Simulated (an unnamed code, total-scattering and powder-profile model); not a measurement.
# Reading a pair distribution function

The sample is crystalline LiBiCl3. Simulated PDF in the usual small-box form: Gaussian pair peaks weighted by bi bj/⟨b⟩² (atomic numbers for X-rays), the baseline −4πρ₀r, resolution damping and a Fourier cut at Qmax. Settings: X-ray weights (bi = Z), Uiso Bi 0.0034, Cl 0.005, Li 0.0081 Å², Qmax 24 Å⁻¹, Qdamp 0.04 Å⁻¹, Qbroad 0.017 Å⁻¹, δ₂ 0 Å², r up to 10.0 Å.

r (Å), G (Å⁻²) and a bar from the least value:
```
     0.90      -0.29 ######
     1.00      -0.38 #####
     1.20      -0.43 #####
     1.30      -0.47 #####
     1.40      -0.45 #####
     1.60      -0.55 #####
     1.70      -0.57 #####
     1.80      -0.67 #####
     2.00      -0.70 #####
     2.10      -0.76 #####
     2.20      -0.70 #####
     2.40      -0.81 ####
     2.50      -0.80 #####
     2.60      -0.70 #####
     2.70       2.03 ###########
     2.90       4.04 ################
     3.00       0.03 ######
     3.10      -1.07 ####
     3.30      -1.28 ###
     3.40      -1.09 ####
     3.50      -1.21 ####
     3.70      -1.14 ####
     3.80      -1.04 ####
     3.90       0.05 ######
     4.10      -0.26 ######
     4.20      -1.11 ####
     4.30      -1.45 ###
     4.50      -1.44 ###
     4.60      -1.63 ###
     4.70      -1.44 ###
     4.90      -1.03 ####
     5.00      -1.11 ####
     5.10      -1.66 ###
     5.30      -1.56 ###
     5.40      -2.00 ##
     5.50       0.58 ########
     5.60       6.49 #####################
     5.80       0.23 #######
     5.90      -2.18 #
     6.00      -1.63 ###
     6.20       3.65 ###############
     6.30       9.54 ############################
     6.40       5.76 ###################
     6.60      -2.06 ##
     6.70      -2.03 ##
     6.80      -1.08 ####
     7.00      -0.77 #####
     7.10      -1.76 ##
     7.20      -2.42 #
     7.40      -2.28 #
     7.50      -2.77 
     7.60      -2.29 #
     7.80      -1.60 ###
     7.90       5.99 ####################
     8.00      10.37 ##############################
     8.20      -2.46 #
     8.30      -0.60 #####
     8.40       5.33 ###################
     8.50       7.19 #######################
     8.70      -2.56 
     8.80      -1.89 ##
     8.90      -1.20 ####
     9.10      -2.27 #
     9.20      -2.67 
     9.30      -2.10 ##
     9.50      -2.66 
     9.60      -2.20 #
     9.70       1.53 ##########
     9.90       0.09 #######
    10.00      -2.23 #
```

**Question.** Assign the peaks at low r and give the coordination.

| maximum (Å) | G (Å⁻²) | heaviest pairs near it |
| --- | --- | --- |
| 2.82 | 5.7 | Bi–Cl 2.824 Å, 6 per Bi on average |
| 3.99 | 0.8 | Cl–Cl 3.994 Å, 8 per Cl on average; Cl–Li 3.994 Å, 4 per Cl on average |

Weights bi bj/⟨b⟩² an atom pair: Bi–Bi 9.18, Bi–Cl 1.88, Bi–Li 0.33, Cl–Cl 0.38, Cl–Li 0.07, Li–Li 0.01.

Below the shortest distance G follows −4πρ₀r with ρ₀ = 0.0277 Å⁻³, a slope of -0.349 Å⁻³. The cut at Qmax adds ripples of period 2π/Qmax = 0.26 Å.

The structure:

Space group Pm-3m (no. 221), a = 5.6484 Å.

| site | atom | x | y | z |
| --- | --- | --- | --- | --- |
| 1b | Bi | 1/2 | 1/2 | 1/2 |
| 3c | Cl | 0 | 1/2 | 1/2 |
| 1a | Li | 0 | 0 | 0 |

A made-up structure: cell and coordinates come from a PBE relaxation of a made-up starting structure.

The run (unnamed code, cell relaxation, PBE, LiBiCl3, 5 atoms, k-mesh 5×5×5, cutoff 420 eV) took 4.1 s on 4 threads of Arm Neoverse V2, shared host.

[Logs are printed without paths, hosts, clocks, repeated set-up lines and the standing remarks that a program may print on its own settings, such as how far it seeks lower states.]

[A formula made up here can match a known compound.]
